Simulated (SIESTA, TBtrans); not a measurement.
## 1 layer of Ta in Cu(111), on the host's in-plane sites (partly relaxed at zero bias, lead layers held): electron transport, first of a series

How does the conductance change along a series of junctions, the first being 1 layer of Ta in Cu(111), on the host's in-plane sites (partly relaxed at zero bias, lead layers held)? The current runs along the third cell vector; the first and last atoms are layers of the leads.

Main program and level: SIESTA 5.4.2 and TBtrans 5.4.2; PBE, numerical atomic orbitals (DZP), PseudoDojo norm-conserving files converted to PSML; Green functions with half-infinite leads, in the first sound run; inputs show where later runs differ.

In doubt: a PseudoDojo file used here is known to give poor structures and forces, which bears on pressures, cells, forces and phonons.

## Step 1: The structure

The cell holds 15 atoms: 14 Cu and 1 Ta. Cell: a = 2.574 Å, b = 2.574 Å, c = 32.611 Å, α = 90.0°, β = 90.0°, γ = 60.0°. Regions: left electrode layer, 3 atoms (3 Cu); scattering region, 9 atoms (8 Cu and 1 Ta); right electrode layer, 3 atoms (3 Cu). The structure's axis is c.

## Step 2: Relaxing the channel

The cell was put together by a script, and a conductance hangs on how the channel binds, so the channel relaxes first, in a cell of fixed length. The input lists the atoms that are held; the electrode layers are among them, since they must match the electrode run.

Contents of RELAX.fdf:

```
SystemLabel RELAX
NumberOfAtoms 15
NumberOfSpecies 2
%block ChemicalSpeciesLabel
  1 29 Cu
  2 73 Ta
%endblock ChemicalSpeciesLabel
LatticeConstant 1.0 Ang
%block LatticeVectors
  2.573869 0.000000 0.000000
  1.286934 2.229036 0.000000
  0.000000 0.000000 32.610963
%endblock LatticeVectors
AtomicCoordinatesFormat Ang
%block AtomicCoordinatesAndAtomicSpecies
  0.000000 0.000000 1.050777 1
  1.286934 0.743012 3.152332 1
  2.573869 1.486024 5.253887 1
  0.000000 0.000000 7.355442 1
  1.286934 0.743012 9.456997 1
  2.573869 1.486024 11.558552 1
  0.000000 0.000000 14.203927 2
  1.286934 0.743012 16.849301 1
  2.573869 1.486024 18.950856 1
  0.000000 0.000000 21.052411 1
  1.286934 0.743012 23.153966 1
  2.573869 1.486024 25.255521 1
  0.000000 0.000000 27.357076 1
  1.286934 0.743012 29.458631 1
  2.573869 1.486024 31.560186 1
%endblock AtomicCoordinatesAndAtomicSpecies
XC.Functional GGA
XC.Authors PBE
PAO.BasisSize DZP
PAO.EnergyShift 0.01 Ry
PAO.SplitNorm 0.15
Mesh.Cutoff 200 Ry
ElectronicTemperature 1200 K
Spin non-polarized
MaxSCFIterations 70
SCF.MustConverge true
SCF.DM.Tolerance 0.001
SCF.H.Tolerance 0.01 eV
SCF.Mixer.Method Pulay
SCF.Mixer.Weight 0.06
SCF.Mixer.History 8
WriteMullikenPop 1
%block kgrid.MonkhorstPack
  6 0 0 0.0
  0 6 0 0.0
  0 0 2 0.0
%endblock kgrid.MonkhorstPack
Diag.ParallelOverK true
MD.TypeOfRun Broyden
MD.Steps 14
MD.MaxForceTol 0.1 eV/Ang
MD.MaxDispl 0.15 Ang
Geometry.Must.Converge false
WriteForces true
WriteMDXmol true
%block Geometry.Constraints
  atom [1 -- 3]
  atom [13 -- 15]
%endblock Geometry.Constraints
```

The run is started by

```sh
$ OMP_NUM_THREADS=1 mpirun -n 4 siesta RELAX.fdf > rlx0.out
```

Log:

```text
[set-up: chosen lines alone; mixer, timer, moment and ruler lines and repeats of a warning are left out throughout]
                           *  WELCOME TO SIESTA  *
reinit: Reading from file RELAX.fdf
reinit: System Label: RELAX
Semicore shell(s) with  8 electrons included in the valence for Cu
Semicore shell(s) with  8 electrons included in the valence for Ta
%block PAO.Basis                 # Define Basis set
# WARNING: This information might be incomplete!
Cu                    5                    # Species label, number of l-shells
 n=3   0   1                         # n, l, Nzeta
   2.152
   1.000
 n=4   0   2                         # n, l, Nzeta
   6.292      4.520
   1.000      1.000
 n=3   1   1                         # n, l, Nzeta
   2.384
   1.000
 n=4   1   1                         # n, l, Nzeta
   6.292
   1.000
 n=3   2   2                         # n, l, Nzeta
   4.057      2.474
   1.000      1.000
Ta                    5                    # Species label, number of l-shells
 n=5   0   1                         # n, l, Nzeta
   2.856
   1.000
 n=6   0   2                         # n, l, Nzeta
   6.776      5.012
   1.000      1.000
 n=5   1   1                         # n, l, Nzeta
   3.407
   1.000
 n=6   1   1                         # n, l, Nzeta
   6.776
   1.000
 n=5   2   2                         # n, l, Nzeta
   6.057      4.231
   1.000      1.000
%endblock PAO.Basis
siesta: System type = bulk
initatomlists: Number of atoms, orbitals, and projectors:     15   285   284
redata: Spin configuration                          = none
redata: Mesh Cutoff                                 =   200.0000 Ry
redata: Max. number of SCF Iter                     =       70
Total number of electrons:   279.000000
siesta: k-grid: Number of k-points = 46
  [ 1 -- 3 ]
  [ 13 -- 15 ]
                        Begin Broyden opt. move =      0
Attempting to read DM from file... Failed...
InitMesh: MESH = 20 x 20 x 288 = 115200
InitMesh: Mesh cutoff (required, used) =   200.000   215.556 Ry
[...]
iscf     Eharris(eV)        E_KS(eV)     FreeEng(eV)     dDmax    Ef(eV) dHmax(eV)
   scf:    1   -70042.669022   -72687.368085   -72688.135540  2.971367  3.485241402.689579
   scf:    2   154786.773558    -2245.864977    -2246.158460 18.102685  7.416892**********
   scf:    3   -83887.189177   -72888.871031   -72889.300626 18.579945  2.633293360.159924
   scf:    4   -73616.254410   -73832.864296   -73833.264423  0.558295  1.878589 55.471326
   scf:    5   -73854.979340   -73894.056872   -73894.499986  0.194292  1.507988 47.186988
   scf:    6   -73859.908408   -73910.686456   -73911.083661  0.318631  0.764508 70.634575
   scf:    7   -73905.674716   -73923.837669   -73924.237744  0.044150  0.692979 60.031914
   scf:    8   -73328.794311   -73795.769932   -73795.945647  0.591003 -0.833249143.091084
   scf:    9   -73780.571766   -73788.207605   -73788.382120  0.004970 -0.829470145.864182
   scf:   10   -73877.321492   -73976.492656   -73976.740108  0.191743 -1.007861 36.390281
   scf:   11   -73988.181369   -73984.707105   -73984.965646  0.062953 -1.062187 10.042795
   scf:   12   -73947.187053   -73974.708031   -73974.955603  0.031881 -1.114801 35.662172
[... 204 or more further cycles, with the geometry moves between them ...]
   scf:    2   677968.365110   176002.937366   176002.787591156.675174  8.546324**********
   scf:    3   -76399.816324   -73978.516911   -73978.773978156.666963 -1.228969 28.885127
   scf:    4   -73985.341189   -73984.304486   -73984.567097  0.020640 -1.232697 14.971390
   scf:    5   -73985.741617   -73985.118100   -73985.381909  0.009212 -1.230297  9.857026
   scf:    6   -73986.031377   -73985.673395   -73985.937219  0.008178 -1.227494  4.765461
   scf:    7   -73985.880063   -73985.835400   -73986.098781  0.007248 -1.224575  0.733512
   scf:    8   -73985.800122   -73985.820946   -73986.084463  0.001764 -1.224897  1.653346
   scf:    9   -73985.847023   -73985.838615   -73986.101981  0.002256 -1.223318  0.517001
   scf:   10   -73985.840872   -73985.840485   -73986.103807  0.000862 -1.222379  0.054449
   scf:   11   -73985.840466   -73985.840484   -73986.103855  0.000428 -1.221747  0.017340
   scf:   12   -73985.840412   -73985.840450   -73986.103869  0.000328 -1.221308  0.011651
   scf:   13   -73985.840399   -73985.840426   -73986.103874  0.000175 -1.221092  0.004738
SCF Convergence by DM+H criterion
max |DM_out - DM_in|         :     0.0001754460
max |H_out - H_in|      (eV) :     0.0047383047
SCF cycle converged after 13 iterations
[...]
siesta: E_KS(eV) =           -73985.8404
[...]
Max    0.087588    constrained
[...]
outcoor: Relaxed atomic coordinates (Ang):
[...]
siesta: Final energy (eV):
siesta:  Band Struct. =  -10201.786020
siesta:       Kinetic =   33584.639497
siesta:       Hartree =   28038.954145
siesta:         Edftu =       0.000000
siesta:       Eso     =       0.000000
siesta:    Ext. field =       0.000000
siesta:         Exch. =   -8808.467852
siesta:         Corr. =    -475.326065
siesta:     Bulk bias =       0.000000
siesta:   Exch.-corr. =   -9283.793917
siesta:  Ion-electron =  -90402.890905
siesta:       Ion-ion =  -35922.749246
siesta:       Ekinion =       0.000000
siesta: D3 dispersion =       0.000000
siesta:         Total =  -73985.840426
siesta:         Fermi =      -1.221092
siesta: Atomic forces (eV/Ang):
siesta:      1    0.000044    0.000025    0.014276
siesta:      2    0.001959    0.001131   -0.017057
siesta:      3   -0.001995   -0.001151    0.150370
siesta:      4   -0.000109   -0.000060   -0.005435
siesta:      5   -0.001247   -0.000716   -0.017700
siesta:      6   -0.000103   -0.000061    0.064491
siesta:      7    0.000197    0.000117   -0.074838
siesta:      8    0.001093    0.000632    0.022370
siesta:      9   -0.001840   -0.001063    0.018697
siesta:     10    0.000643    0.000369   -0.087588
siesta:     11    0.001097    0.000630   -0.081110
siesta:     12   -0.002460   -0.001418    0.000139
siesta:     13    0.000084    0.000048   -0.009551
siesta:     14    0.001923    0.001110    0.002217
siesta:     15   -0.001921   -0.001109   -0.008755
siesta: ----------------------------------------
siesta:    Tot   -0.002635   -0.001517   -0.029472
[...]
WARNING: BASIS_ENTHALPY and BASIS_HARRIS_ENTHALPY files are deprecated. They will be removed in future releases.
[...]
Mulliken Atomic Populations:
Atom #   charge [q] valence [e]  Species
     1     0.000211   18.999789  Cu
     2    -0.005028   19.005028  Cu
     3    -0.001146   19.001146  Cu
     4     0.004018   18.995982  Cu
     5     0.022467   18.977533  Cu
     6    -0.066010   19.066010  Cu
     7     0.082919   12.917081  Ta
     8    -0.062813   19.062813  Cu
     9     0.028863   18.971137  Cu
    10     0.003583   18.996417  Cu
    11    -0.004704   19.004704  Cu
    12    -0.003322   19.003322  Cu
    13    -0.000028   19.000028  Cu
    14     0.000465   18.999535  Cu
    15     0.000525   18.999475  Cu
--------------------
 Total     0.000000
[...]
Job completed
Job completed
```

The job ended after 4.8 min (4 MPI ranks of Arm Neoverse V2, shared host; peak memory 0.82 GiB).

Relaxation path:

| step | energy less that of the first step (eV) |
| --- | --- |
| 1 | 0.0000 |
| 2 | -0.0216 |
| 3 | -0.1429 |
| 4 | -0.0651 |
| 5 | -0.1239 |
| 6 | -0.1433 |
| 7 | -0.1405 |
| 8 | -0.1763 |
| 9 | -0.1751 |
| 10 | -0.1851 |

The atoms that moved most (Å):

| atom | dx | dy | dz | length |
| --- | --- | --- | --- | --- |
| Cu8 | 0.000 | 0.000 | -0.241 | 0.241 |
| Cu6 | -0.001 | 0.000 | 0.210 | 0.210 |
| Cu9 | -0.001 | 0.000 | -0.151 | 0.151 |
| Cu5 | 0.004 | 0.002 | 0.140 | 0.140 |
| Cu4 | 0.000 | 0.000 | 0.061 | 0.061 |
| Cu10 | 0.000 | 0.000 | -0.043 | 0.043 |

The relaxed structure:

```xyz
15
Lattice="2.5739 0.0000 0.0000 1.2869 2.2290 0.0000 0.0000 0.0000 32.6110" Properties=species:S:1:pos:R:3 pbc="T T T"
Cu    0.0000    0.0000    1.0508
Cu    1.2869    0.7430    3.1523
Cu    2.5739    1.4860    5.2539
Cu    0.0004    0.0002    7.4160
Cu    1.2905    0.7451    9.5970
Cu    2.5731    1.4856   11.7682
Ta    0.0000    0.0000   14.1991
Cu    1.2870    0.7431   16.6084
Cu    2.5734    1.4857   18.8000
Cu   -0.0001   -0.0001   21.0091
Cu    1.2881    0.7437   23.1513
Cu    2.5748    1.4866   25.2551
Cu    0.0000    0.0000   27.3571
Cu    1.2869    0.7430   29.4586
Cu    2.5739    1.4860   31.5602
```

This step gave:

| Quantity | Value |
| --- | --- |
| free energy | -73986.1039 eV |
| Fermi energy | -1.221 eV |
| orbitals | 285 |
| largest force component on a free atom | 0.08759 eV/Å |
| geometry steps | 11 |

The path lists 10 of the run's 11 geometries; the energy of the last one is missing from the table. From the first geometry to the last the energy changes by -0.188 eV.

## Step 3: Bulk run of the lead

This step: PBE, numerical atomic orbitals (DZP), PseudoDojo norm-conserving files converted to PSML; periodic bulk run (SIESTA 5.4.2).

System of this step: principal layer of the lead. The structure is cubic, space group Fm-3m (No. 225). Conventional cell: a = 3.640 Å, b = 3.640 Å, c = 3.640 Å, α = 90.00°, β = 90.00°, γ = 90.00°. Nearest to Cu lie 12 Cu at 2.57 Å.

First the electrode alone: a periodic run of one principal layer, saved for the self-energies. Its Fermi level is the reference for all that follows.

Contents of ELEC.fdf:

```
SystemLabel ELEC
NumberOfAtoms 3
NumberOfSpecies 2
%block ChemicalSpeciesLabel
  1 29 Cu
  2 73 Ta
%endblock ChemicalSpeciesLabel
LatticeConstant 1.0 Ang
%block LatticeVectors
  2.573869 0.000000 0.000000
  1.286934 2.229036 0.000000
  0.000000 0.000000 6.304665
%endblock LatticeVectors
AtomicCoordinatesFormat Ang
%block AtomicCoordinatesAndAtomicSpecies
  0.000000 0.000000 1.050777 1
  1.286934 0.743012 3.152332 1
  2.573869 1.486024 5.253887 1
%endblock AtomicCoordinatesAndAtomicSpecies
XC.Functional GGA
XC.Authors PBE
PAO.BasisSize DZP
PAO.EnergyShift 0.01 Ry
PAO.SplitNorm 0.15
Mesh.Cutoff 300 Ry
ElectronicTemperature 300 K
Spin non-polarized
MaxSCFIterations 200
SCF.MustConverge true
SCF.DM.Tolerance 0.0001
SCF.H.Tolerance 0.001 eV
SCF.Mixer.Method Pulay
SCF.Mixer.Weight 0.05
SCF.Mixer.History 10
WriteMullikenPop 1
%block kgrid.MonkhorstPack
  10 0 0 0.0
  0 10 0 0.0
  0 0 16 0.0
%endblock kgrid.MonkhorstPack
Diag.ParallelOverK true
TS.HS.Save true
TS.DE.Save true
```

The run is started by

```sh
$ OMP_NUM_THREADS=1 mpirun -n 4 siesta ELEC.fdf > s0.lead.out
```

Log:

```text
[set-up: chosen lines alone; mixer, timer, moment and ruler lines and repeats of a warning are left out throughout]
                           *  WELCOME TO SIESTA  *
reinit: Reading from file ELEC.fdf
reinit: System Label: ELEC
Semicore shell(s) with  8 electrons included in the valence for Cu
Semicore shell(s) with  8 electrons included in the valence for Ta
%block PAO.Basis                 # Define Basis set
# WARNING: This information might be incomplete!
Cu                    5                    # Species label, number of l-shells
 n=3   0   1                         # n, l, Nzeta
   2.152
   1.000
 n=4   0   2                         # n, l, Nzeta
   6.292      4.520
   1.000      1.000
 n=3   1   1                         # n, l, Nzeta
   2.384
   1.000
 n=4   1   1                         # n, l, Nzeta
   6.292
   1.000
 n=3   2   2                         # n, l, Nzeta
   4.057      2.474
   1.000      1.000
Ta                    5                    # Species label, number of l-shells
 n=5   0   1                         # n, l, Nzeta
   2.856
   1.000
 n=6   0   2                         # n, l, Nzeta
   6.776      5.012
   1.000      1.000
 n=5   1   1                         # n, l, Nzeta
   3.407
   1.000
 n=6   1   1                         # n, l, Nzeta
   6.776
   1.000
 n=5   2   2                         # n, l, Nzeta
   6.057      4.231
   1.000      1.000
%endblock PAO.Basis
siesta: System type = bulk
initatomlists: Number of atoms, orbitals, and projectors:      3    57    54
redata: Spin configuration                          = none
redata: Mesh Cutoff                                 =   300.0000 Ry
redata: Max. number of SCF Iter                     =      200
Total number of electrons:    57.000000
siesta: k-grid: Number of k-points = 860
Attempting to read DM from file... Failed...
InitMesh: MESH = 24 x 24 x 72 = 41472
InitMesh: Mesh cutoff (required, used) =   300.000   320.398 Ry
[...]
iscf     Eharris(eV)        E_KS(eV)     FreeEng(eV)     dDmax    Ef(eV) dHmax(eV)
   scf:    1   -15344.131937   -15433.377579   -15433.385290  1.852031  3.752233 26.736284
   scf:    2   -15457.492676   -15445.823510   -15445.830769  0.358534  2.918923 22.424273
   scf:    3   -15483.107431   -15474.978180   -15474.980257  1.241837 -0.849146  0.224823
   scf:    4   -15474.995008   -15474.990156   -15474.992374  0.023111 -0.817094  0.262112
   scf:    5   -15474.980132   -15474.987189   -15474.989606  0.070566 -0.986134  0.273293
   scf:    6   -15474.995264   -15474.992288   -15474.994626  0.016340 -0.992355  0.074581
   scf:    7   -15474.987157   -15474.990872   -15474.993134  0.008142 -1.040005  0.177979
   scf:    8   -15474.993247   -15474.992580   -15474.994893  0.005737 -1.014231  0.011071
mix: Pulay -- inversion failed, > SVD [rank/size] 4 / 7
   scf:    9   -15474.992582   -15474.992583   -15474.994900  0.000868 -1.014512  0.002954
   scf:   10   -15474.992583   -15474.992583   -15474.994900  0.000024 -1.014362  0.002208
   scf:   11   -15474.992583   -15474.992583   -15474.994900  0.000024 -1.014256  0.002043
   scf:   12   -15474.992583   -15474.992583   -15474.994900  0.000310 -1.012719  0.000623
   scf:   13   -15474.992583   -15474.992584   -15474.994899  0.000277 -1.013174  0.003967
   scf:   14   -15474.992583   -15474.992583   -15474.994900  0.000167 -1.012782  0.000613
   scf:   15   -15474.992583   -15474.992583   -15474.994900  0.000033 -1.012716  0.000002
SCF Convergence by DM+H criterion
max |DM_out - DM_in|         :     0.0000325302
max |H_out - H_in|      (eV) :     0.0000022302
SCF cycle converged after 15 iterations
[...]
siesta: E_KS(eV) =           -15474.9926
[...]
Max    0.000018    constrained
[...]
siesta: Final energy (eV):
siesta:  Band Struct. =   -2094.296909
siesta:       Kinetic =    7095.382599
siesta:       Hartree =    4651.602925
siesta:         Edftu =       0.000000
siesta:       Eso     =       0.000000
siesta:    Ext. field =       0.000000
siesta:         Exch. =   -1806.920002
siesta:         Corr. =     -95.827488
siesta:     Bulk bias =       0.000000
siesta:   Exch.-corr. =   -1902.747491
siesta:  Ion-electron =  -16525.326271
siesta:       Ion-ion =   -8793.904346
siesta:       Ekinion =       0.000000
siesta: D3 dispersion =       0.000000
siesta:         Total =  -15474.992583
siesta:         Fermi =      -1.012716
[...]
WARNING: BASIS_ENTHALPY and BASIS_HARRIS_ENTHALPY files are deprecated. They will be removed in future releases.
[...]
Mulliken Atomic Populations:
Atom #   charge [q] valence [e]  Species
     1    -0.000000   19.000000  Cu
     2     0.000000   19.000000  Cu
     3    -0.000000   19.000000  Cu
--------------------
 Total    -0.000000
[...]
Job completed
Job completed
```

The job ended after 12 s (4 MPI ranks; peak memory 0.67 GiB).

Numbers from this step:

| Quantity | Value |
| --- | --- |
| free energy | -15474.9949 eV |
| Fermi energy | -1.013 eV |
| orbitals | 57 |
| largest coupling past the next principal layer | 0 eV |

SIESTA lists orbital radii in bohr. The longest on the lead's atoms, 6.29 bohr, is 3.33 Å, so two such orbitals overlap up to 6.66 Å; the nearest atoms of layers two apart are 8.54 Å apart. The projectors of the pseudopotentials let the Hamiltonian reach a little farther than the overlap.

A principal layer may touch only the next one. The stored Hamiltonian has no element past the next layer.

[end of part 1 of 4]

[Logs are printed without paths, hosts, clocks, repeated set-up lines and the standing remarks that a program may print on its own settings, such as how far it seeks lower states.]

[Hosts, paths, dates, database ids (printed as entryN), source tags and the programs' standing remarks are cut or masked in the printed files.]

[The hand estimate by Mott's formula is printed only where it lies within 25 % of the full integral.]
